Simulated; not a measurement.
# Sc on Pt(100): change of the work function, part 4 of 4

Wanted: Δφ(θ) for Sc/Pt(100), starting from the hollow site.

unnamed code; plane-wave DFT, PBE, unnamed-code PAW (the session's first sound run).

So far, work function, upper face (eV): step 2 (the clean slab) 5.65; step 3 (37 atoms, coverage 0.111 ML, cell 3x3) 3.83; step 4 (17 atoms, coverage 0.25 ML, cell 2x2) 2.43; step 5 (18 atoms, coverage 0.5 ML, cell 2x2) 2.76.

### 7. The 0.25 ML cell at another level of theory, cutoff 420 eV, functional RPBE

This step: plane-wave DFT, RPBE, unnamed-code PAW (unnamed code).

System of this step: Sc/Pt(100). The cell holds 17 atoms: 16 Pt and 1 Sc. Its edges and angles: a = 5.544 Å, b = 5.544 Å, c = 26.472 Å, α = 90.0°, β = 90.0°, γ = 90.0°. Vacuum lies along c.

The geometry is kept and the functional is RPBE.

File input.yaml:

```yaml
crystal:
  lattice:
    - [5.5437171646, 0.0, 0.0]
    - [0.0, 5.5437171646, 0.0]
    - [0.0, 0.0, 26.47235771]
  atoms:
    - { symbol: Pt, position: [0.25, 0.25, 0.3399772736] }
    - { symbol: Pt, position: [0.0, 0.0, 0.4140167687] }
    - { symbol: Pt, position: [0.25, 0.25, 0.4912716061] }
    - { symbol: Pt, position: [-0.0052665185, -0.0052665185, 0.5683681633] }
    - { symbol: Pt, position: [0.25, 0.75, 0.3399772736] }
    - { symbol: Pt, position: [0.0, 0.5, 0.4140167687] }
    - { symbol: Pt, position: [0.25, 0.75, 0.4904790305] }
    - { symbol: Pt, position: [-0.0052665185, 0.5052665185, 0.5683681633] }
    - { symbol: Pt, position: [0.75, 0.25, 0.3399772736] }
    - { symbol: Pt, position: [0.5, 0.0, 0.4140167687] }
    - { symbol: Pt, position: [0.75, 0.25, 0.4904790305] }
    - { symbol: Pt, position: [0.5052665185, -0.0052665185, 0.5683681633] }
    - { symbol: Pt, position: [0.75, 0.75, 0.3399772736] }
    - { symbol: Pt, position: [0.5, 0.5, 0.4140167687] }
    - { symbol: Pt, position: [0.75, 0.75, 0.4890526574] }
    - { symbol: Pt, position: [0.5052665185, 0.5052665185, 0.5683681633] }
    - { symbol: Sc, position: [0.25, 0.25, 0.6288944772] }
kpoints:
  mp_grid: { grid: [6, 6, 1] }
hamiltonian:
  xc: rpbe
scf:
  occupations: { method: fermi_dirac, width: 0.1 }
  convergence: { dr2_threshold: 1.0e-08 }
efield:
  axis: 3
  dipole_correction: true
  ramp_position: 0.97
  ramp_width: 0.06
output:
  write_potential: true
  write_density: true
  volumetric_format: npy
```

Run with:

```sh
dft run input.yaml --threads 4 --pin off --max-ram 12288MiB --backend cpu --events-out ev --progress --plain --runs-dir out
```

Numbers of over 12 decimals in the logs are rounded to 6 here.

The program printed:

```text
[...]
Crystal: 17 atoms, lattice volume = 813.570 Å³
Basis set: ecut = 420 eV, 15901 PW (Γ)
Bands: 180, of which v1, the nominal top of the filled ones, is band 150 counted from 1 (149 counted from 0)
Symmetry: 8 space group operations
[...]
k-points: 10 of 36
[...]
SCF iter   1: F=—  HF=-202725.890970 eV  |F-HF|=—  |Δ(HF+E_count)|=         —  Δρ=6.31e-3  dr2=2.88e0  ethr=1.77e-3  p=0.386 e·Å  D=8.59e-2 V/Å  ΔV_dip=-2.28 eV  dr2_dipole=1.14e0  V_vac-E_F(+/−)=2.89/5.17 eV  ⟨swp⟩=7.9  Hψ=7275  notcnv=0  defer=55
[...]
SCF iter  13: F=-202725.859960 eV  HF=-202725.859960 eV  |F-HF|=5.53e-10  |Δ(HF+E_count)|=   1.75e-8  Δρ=6.09e-7  dr2=6.93e-9  ethr=3.34e-12  p=0.547 e·Å  D=1.22e-1 V/Å  ΔV_dip=-3.22 eV  dr2_dipole=1.46e-10  V_vac-E_F(+/−)=2.28/5.50 eV  ⟨swp⟩=15.7  Hψ=5752  notcnv=0
SCF 1 converged in 13 iterations: F = -202725.859960 eV  dr2 = 6.93e-9
[...]
SCF converged after 13 iterations
Free energy (F): -202725.859960 eV
[...]
Internal energy: -202725.053188 eV  (E = F + TS)
E sigma→0 (E₀):  -202725.456574 eV
Entropy (-TS):   -0.806772 eV (-47.457 meV/atom)
Fermi energy:    4.598740 eV
Dipole field:    D = 0.121710 V/Å  (p = 0.547216 e·Å, saw-weighted, corrected)
Work function:   Φ+ = 2.2765 eV   Φ− = 5.4985 eV
[...]
--- Band table (eV; the first three rows and the last of 10) ---
  k-point 0: bands = [... 146 lower, 4.7588, 4.7588, 5.1740, 5.2553, 5.2557, 5.3608, 5.5265, 5.5265, ... 26 higher]
  k-point 1: bands = [... 146 lower, 4.5853, 4.7392, 4.7766, 4.8334, 4.8403, 5.0345, 5.1338, 5.2985, ... 26 higher]
  k-point 2: bands = [... 146 lower, 4.4706, 4.4993, 4.5843, 4.6147, 4.6899, 4.8440, 4.8647, 4.9717, ... 26 higher]
  k-point 9: bands = [... 146 lower, 3.6658, 3.6658, 4.3929, 4.5204, 4.5204, 4.5805, 4.5990, 4.6307, ... 26 higher]
```

It took 52 s on 4 threads of Intel Xeon Platinum 8259CL at 2.50GHz (Skylake/Cascade Lake), shared host; peak memory 3.5 GiB; 3.3 min of CPU time.

The column dr2 measures how far the density is from self-consistency, as an energy; F and HF (Harris–Foulkes) agree once it is small.

Numbers from this step:

- energy at zero smearing: -202725.4566 eV
- work function, upper face: 2.277 eV
- work function, lower face: 5.498 eV
- dipole along the normal: 0.5472 e·Å
- step between the vacuum levels: -3.222 eV

The work function comes to 2.28 eV, -0.15 eV from the first level.

### 8. The 0.25 ML cell at another level of theory, cutoff 1350 eV, functional PBE

This step: plane-wave DFT, PBE, JTH PAW (unnamed code).

The geometry is kept and the functional is PBE; other changes against the main runs: JTH PAW files and cutoff 420 → 1350.

input.yaml, as its differences from that of step 7:

```diff
@@ -26,3 +26,4 @@
 hamiltonian:
-  xc: rpbe
+  xc: pbe
+  pseudopotentials: { kind: paw, source: jth }
 scf:
```

The program printed:

```text
Warning: <dir> the checks of this Pt dataset prove no rule for summing its radial tables, as where they were carried onto another mesh than they were made on, and Gregory's rule is taken, under which a leading mesh point left out moves its sums only by what lay on the interval it spanned. That does not make them correct, and they differ from Quantum ESPRESSO's on this file; a re-export a fraction of a mesh step off can move them. hamiltonian.pseudopotentials.radial_quadrature: simpson_from_first_knot sums it by `pw.x`'s rule; on a PAW file no value gives `pw.x`'s numbers. What more to know: hamiltonian.pseudopotentials.radial_quadrature, in the input reference
Warning: <dir> the checks of this Sc dataset prove no rule for summing its radial tables, as where they were carried onto another mesh than they were made on, and Gregory's rule is taken, under which a leading mesh point left out moves its sums only by what lay on the interval it spanned. That does not make them correct, and they differ from Quantum ESPRESSO's on this file; a re-export a fraction of a mesh step off can move them. hamiltonian.pseudopotentials.radial_quadrature: simpson_from_first_knot sums it by `pw.x`'s rule; on a PAW file no value gives `pw.x`'s numbers. What more to know: hamiltonian.pseudopotentials.radial_quadrature, in the input reference
[...]
Crystal: 17 atoms, lattice volume = 813.570 Å³
Basis set: ecut = 1350 eV, 91779 PW (Γ)
Bands: 103, of which v1, the nominal top of the filled ones, is band 86 counted from 1 (85 counted from 0)
Symmetry: 8 space group operations
[...]
k-points: 10 of 36
[...]
SCF iter   1: F=—  HF=-164816.312603 eV  |F-HF|=—  |Δ(HF+E_count)|=         —  Δρ=4.87e-2  dr2=4.16e1  ethr=3.10e-3  p=-0.000 e·Å  D=-9.96e-10 V/Å  ΔV_dip=0.00 eV  dr2_dipole=2.48e0  V_vac-E_F(+/−)=4.81/4.81 eV  ⟨swp⟩=9.8  Hψ=7469  notcnv=0
[...]
SCF iter  16: F=-164809.905260 eV  HF=-164809.905260 eV  |F-HF|=3.06e-9  |Δ(HF+E_count)|=  2.33e-10  Δρ=3.69e-7  dr2=3.20e-9  ethr=5.85e-12  p=0.551 e·Å  D=1.23e-1 V/Å  ΔV_dip=-3.25 eV  dr2_dipole=2.98e-10  V_vac-E_F(+/−)=2.42/5.67 eV  ⟨swp⟩=13.1  Hψ=4072  notcnv=0
SCF 1 converged in 16 iterations: F = -164809.905260 eV  dr2 = 3.20e-9
[...]
SCF converged after 16 iterations
Free energy (F): -164809.905260 eV
[...]
Internal energy: -164809.091328 eV  (E = F + TS)
E sigma→0 (E₀):  -164809.498294 eV
Entropy (-TS):   -0.813932 eV (-47.878 meV/atom)
Fermi energy:    2.802575 eV
Dipole field:    D = 0.122644 V/Å  (p = 0.551418 e·Å, saw-weighted, corrected)
Work function:   Φ+ = 2.4239 eV   Φ− = 5.6706 eV
[...]
--- Band table (eV; the first three rows and the last of 10) ---
  k-point 0: bands = [... 82 lower, 2.9630, 2.9630, 3.3679, 3.4478, 3.4784, 3.5596, 3.7337, 3.7337, ... 13 higher]
  k-point 1: bands = [... 82 lower, 2.7892, 2.9419, 2.9758, 3.0353, 3.0389, 3.2373, 3.3244, 3.4867, ... 13 higher]
  k-point 2: bands = [... 82 lower, 2.6733, 2.7063, 2.7883, 2.8212, 2.8906, 3.0453, 3.0627, 3.1736, ... 13 higher]
  k-point 9: bands = [... 82 lower, 1.8820, 1.8820, 2.5967, 2.7253, 2.7253, 2.7796, 2.8033, 2.8352, ... 13 higher]
```

The job ended after 4.4 min (4 threads; peak memory 8 GiB).

Numbers from this step:

```yaml
energy_at_zero_smearing: -164809.4983 eV
work_function_upper_face: 2.424 eV
work_function_lower_face: 5.671 eV
dipole_along_the_normal: 0.5514 e·Å
step_between_the_vacuum_levels: -3.247 eV
```

The work function comes to 2.42 eV, -0.00 eV from the first level.

### 9. The 0.25 ML cell at another level of theory, cutoff 420 eV, functional LDA

This step: plane-wave DFT, LDA, unnamed-code PAW (unnamed code).

The geometry is kept and the functional is LDA.

input.yaml, as its differences from that of step 8:

```diff
@@ -26,4 +26,3 @@
 hamiltonian:
-  xc: pbe
-  pseudopotentials: { kind: paw, source: jth }
+  xc: lda
 scf:
```

The program printed:

```text
[...]
Crystal: 17 atoms, lattice volume = 813.570 Å³
Basis set: ecut = 420 eV, 15901 PW (Γ)
Bands: 180, of which v1, the nominal top of the filled ones, is band 150 counted from 1 (149 counted from 0)
Symmetry: 8 space group operations
[...]
k-points: 10 of 36
[...]
k-point 0: bands = [... 146 lower, 4.2773, 4.2773, 4.6829, 4.7614, 4.7951, 4.8532, 5.0153, 5.0153, ... 26 higher]
  k-point 1: bands = [... 146 lower, 4.1245, 4.2389, 4.2815, 4.3421, 4.3561, 4.5381, 4.6326, 4.7949, ... 26 higher]
  k-point 2: bands = [... 146 lower, 3.9925, 4.0309, 4.1017, 4.1407, 4.2008, 4.3671, 4.3702, 4.4632, ... 26 higher]
  k-point 9: bands = [... 146 lower, 3.1913, 3.1913, 3.8932, 4.0320, 4.0320, 4.0804, 4.1144, 4.1435, ... 26 higher]
[key lines of the parts left out:]
SCF converged after 13 iterations
Free energy (F): -198002.740257 eV
Fermi energy:    4.114144 eV
Dipole field:    D = 0.125467 V/Å  (p = 0.564109 e·Å, saw-weighted, corrected)
Work function:   Φ+ = 2.7275 eV   Φ− = 6.0489 eV
```

It took 52 s on 4 threads; peak memory 3.5 GiB.

The work function comes to 2.73 eV, +0.30 eV from the first level.

### 10. Comparing the runs

Times are for 4 threads of Intel Xeon Platinum 8259CL at 2.50GHz (Skylake/Cascade Lake), shared host. The runs compared:

```tsv
no.	functional	work function, upper face (eV)	dipole along the normal (e·Å)	time	memory (GiB)
1	rpbe	2.277	0.5472	52 s	3.5
2	pbe	2.424	0.5514	4.4 min	8.0
3	lda	2.728	0.5641	52 s	3.5
```

### 11. A changed input

This step: plane-wave DFT, PBE, unnamed-code PAW, but for the change named below (unnamed code).

System of this step: Sc/Pt(100). The cell holds 18 atoms: 16 Pt and 2 Sc. Its edges and angles: a = 5.544 Å, b = 5.544 Å, c = 26.472 Å, α = 90.0°, β = 90.0°, γ = 90.0°. Vacuum lies along c.

An input spoilt on purpose, to show how the run answers: it repeats the earlier run at 0.5 ML with hamiltonian.xc from pbe to b3-lyp, and scf.max_iter set to 80.

File input.yaml:

```yaml
crystal:
  lattice:
    - [5.5437171646, 0.0, 0.0]
    - [0.0, 5.5437171646, 0.0]
    - [0.0, 0.0, 26.47235771]
  atoms:
    - { symbol: Pt, position: [0.25, 0.25, 0.3399772736] }
    - { symbol: Pt, position: [0.0, 0.0, 0.4140167687] }
    - { symbol: Pt, position: [0.25, 0.25, 0.4895246803] }
    - { symbol: Pt, position: [0.0, 0.0, 0.5638495075] }
    - { symbol: Pt, position: [0.25, 0.75, 0.3399772736] }
    - { symbol: Pt, position: [0.0, 0.5, 0.4140167687] }
    - { symbol: Pt, position: [0.25, 0.75, 0.4895246803] }
    - { symbol: Pt, position: [0.0, 0.5, 0.5638495075] }
    - { symbol: Pt, position: [0.75, 0.25, 0.3399772736] }
    - { symbol: Pt, position: [0.5, 0.0, 0.4140167687] }
    - { symbol: Pt, position: [0.75, 0.25, 0.4895246803] }
    - { symbol: Pt, position: [0.5, 0.0, 0.5638495075] }
    - { symbol: Pt, position: [0.75, 0.75, 0.3399772736] }
    - { symbol: Pt, position: [0.5, 0.5, 0.4140167687] }
    - { symbol: Pt, position: [0.75, 0.75, 0.4895246803] }
    - { symbol: Pt, position: [0.5, 0.5, 0.5638495075] }
    - { symbol: Sc, position: [0.25, 0.25, 0.6600227264] }
    - { symbol: Sc, position: [0.75, 0.75, 0.6600227264] }
kpoints:
  mp_grid: { grid: [6, 6, 1] }
hamiltonian:
  xc: b3-lyp
scf:
  occupations: { method: fermi_dirac, width: 0.1 }
  convergence: { dr2_threshold: 1.0e-08 }
  max_iter: 80
efield:
  axis: 3
  dipole_correction: true
  ramp_position: 0.97
  ramp_width: 0.06
relax:
  f_tol: 0.02
  max_steps: 60
  constraints: [{ sites: [0, 1, 4, 5, 8, 9, 12, 13] }]
output:
  bader: true
  dos: { projected: true, e_range: [-8, 4] }
  write_potential: true
  write_density: true
  volumetric_format: npy
```

The program printed:

```text
Error: YAML parse error: error: line 28 column 7: hamiltonian.xc: unknown variant `b3-lyp`, expected one of `lda`, `lda-pw`, `pw92`, `pbe`, `pbesol`, `rpbe`, `revpbe`, `blyp`, `pbe0`, `revpbe0`, `b3lyp`, `b3lyp5`, `hse06`, `wpbeh`, `hiss`, `lc_wpbe`, `cam_b3lyp`, `hf`, `r2scan`, `r2scanh`, `r2scan0`, `r2scan50`
  --> <input>:28:7
   |
26 |   mp_grid: { grid: [6, 6, 1] }
27 | hamiltonian:
28 |   xc: b3-lyp
   |       ^ hamiltonian.xc: unknown variant `b3-lyp`, expected one of `lda`, `lda-pw`, `pw92`, `pbe`, `pbesol`, `rpbe`, `revpbe`, `blyp`, `pbe0`, `revpbe0`, `b3lyp`, `b3lyp5`, `hse06`, `wpbeh`, `hiss`, `lc_wpbe`, `cam_b3lyp`, `hf`, `r2scan`, `r2scanh`, `r2scan0`, `r2scan50`
29 | scf:
30 |   occupations: { method: fermi_dirac, width: 0.1 }
   |
```

Wall time 0.03 s (4 threads); peak memory 0.028 GiB.

The input was rejected at the start.

The program's message: “Error: YAML parse error: error: line 28 column 7: hamiltonian.xc: unknown variant `b3-lyp`, expected one of `lda`, `lda-pw`, `pw92`, `pbe`, `pbesol`, `rpbe`, `revpbe`, `blyp`, `pbe0`, `revpbe0`, `b3ly …”

The fault put into the input: an unknown functional.

### 12. A changed input

This step: plane-wave DFT, PBE, unnamed-code PAW (unnamed code).

System of this step: Pt(100). The cell holds 4 atoms: 4 Pt. Its edges and angles: a = 2.772 Å, b = 2.772 Å, c = 23.880 Å, α = 90.0°, β = 90.0°, γ = 90.0°. Vacuum lies along c.

An input spoilt on purpose, to show how the run answers: it repeats the earlier run at 0 ML with scf.mixing to algorithm: broyden, beta: 1.5, ndim: 1, preconditioner: none, and scf.max_iter set to 100.

File input.yaml:

```yaml
crystal:
  lattice:
    - [2.7718585823, 0.0, 0.0]
    - [0.0, 2.7718585823, 0.0]
    - [0.0, 0.0, 23.88]
  atoms:
    - { symbol: Pt, position: [0.5, 0.5, 0.3768844221] }
    - { symbol: Pt, position: [0.0, 0.0, 0.458961474] }
    - { symbol: Pt, position: [0.5, 0.5, 0.541038526] }
    - { symbol: Pt, position: [0.0, 0.0, 0.6231155779] }
kpoints:
  mp_grid: { grid: [11, 11, 1] }
hamiltonian:
  xc: pbe
scf:
  occupations: { method: fermi_dirac, width: 0.1 }
  convergence: { dr2_threshold: 1.0e-08 }
  mixing: { algorithm: broyden, beta: 1.5, ndim: 1, preconditioner: none }
  max_iter: 100
efield:
  axis: 3
  dipole_correction: true
  ramp_position: 0.97
  ramp_width: 0.06
relax:
  f_tol: 0.02
  max_steps: 60
  constraints: [{ sites: [0, 1] }]
output:
  write_potential: true
  write_density: true
  volumetric_format: npy
```

The program printed:

```text
Error: invalid value for `scf.mixing.beta`: must be finite and in (0, 1]; got 1.5
```

Elapsed: 0.03 s, on 4 threads; peak memory 0.044 GiB.

The input was rejected at the start.

The program's message: “Error: invalid value for `scf.mixing.beta`: must be finite and in (0, 1]; got 1.5”

The fault put into the input: mixing far too strong.

### 13. Summary of results

* work function of the clean face: 5.65 eV
* work function at 0.11 ML: 3.83 eV
* work function at 0.25 ML: 2.43 eV
* work function at 0.5 ML: 2.76 eV
* dipole per adsorbate at 0.11 ML, positive end outwards: 3.37 D

What this shows: Sc lowers the work function of Pt(100) at the lowest coverage, by 1.81 eV: the adsorbate layer has its positive end outwards. The dipole per adsorbate falls from 3.37 to 1.19 D as the layer fills. Neighbouring dipoles depolarise each other, and heights and bonding change with coverage too. The work function passes a minimum near 0.25 ML among the coverages run and rises again. The slab has 4 layers, at the tabulated experimental lattice constant, one starting site was run, and quantum-size effects of a slab this thin can reach one or two tenths of an eV. The main runs have no spin polarisation; a magnetic state could lie lower and would change these results.

[Logs are printed without paths, hosts, clocks, repeated set-up lines and the standing remarks that a program may print on its own settings, such as how far it seeks lower states.]

[Hosts, paths, dates, database ids (printed as entryN), source tags and the programs' standing remarks are cut or masked in the printed files.]

[Maps of the electrostatic potential energy from the unnamed code leave out the sawtooth potential of an applied field or a dipole correction, so their vacuum need not be flat; planar profiles and work functions include it.]
